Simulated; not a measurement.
Two G0W0 runs on GaN (honeycomb multilayer).

The cell holds 6 atoms: 3 Ga and 3 N. Cell: a = 3.278 Å, b = 3.278 Å, c = 32.900 Å, α = 90.0°, β = 90.0°, γ = 120.0°. Regions: layer 1 (GaN-hc), 2 atoms (1 Ga and 1 N); layer 2 (GaN-hc), 2 atoms (1 Ga and 1 N); layer 3 (GaN-hc), 2 atoms (1 Ga and 1 N). Vacuum lies along c.

```xyz
6
Lattice="3.2778 0.0000 0.0000 -1.6389 2.8387 0.0000 0.0000 0.0000 32.9000" Properties=species:S:1:pos:R:3
Ga    0.0000    1.8925   14.0692
N     1.6389    0.9462   14.0189
Ga    1.6389    0.9462   16.4500
N     0.0000    1.8925   16.4500
Ga    0.0000    1.8925   18.8308
N     1.6389    0.9462   18.8811
```

The structure was relaxed with PBE-D3(BJ). The runs that relaxed it are not among those shown.

The first (start PBE, 6×6×1 mesh, 364 empty bands, screening to 65 eV, PAW set soft_1 files; 4 threads of Arm Neoverse V2, shared host) gave, on its mesh: starting gap 1.91 eV, G0W0 gap 3.27 eV, mean of 1 + 4πα/V (set by the cell height) 1.96, 2.4 min.

The second changes empty bands from 364 to 150 and screening cutoff (eV) from 65.0 to 36. What does it give?

It gave: starting gap 1.91 eV, G0W0 gap 3.14 eV, mean of 1 + 4πα/V (set by the cell height) 1.97, 33 s. The G0W0 gap moves by −0.13 eV, +0.00 eV from the start and −0.13 eV from the correction. Σc changes by +0.21 eV at the valence top and +0.08 eV at the conduction bottom, and Σx − Vxc between them by +0.00 eV.

Limits: not at the basis limit; coarse mesh for a sheet; no spin-orbit coupling.

[Paths, hosts, dates, memory and timing lines, banners, echoed tables and standing remarks are left out of the program output.]

[Logs are printed without paths, hosts, clocks, repeated set-up lines and the standing remarks that a program may print on its own settings, such as how far it seeks lower states.]

[Runs of the session that timed out or met a known fault of the program may be left out.]

[Cells called generated may have been cut or substituted from an entry of the Crystallography Open Database or the Materials Project.]

[Hosts, paths, dates, database ids (printed as entryN), source tags and the programs' standing remarks are cut or masked in the printed files.]
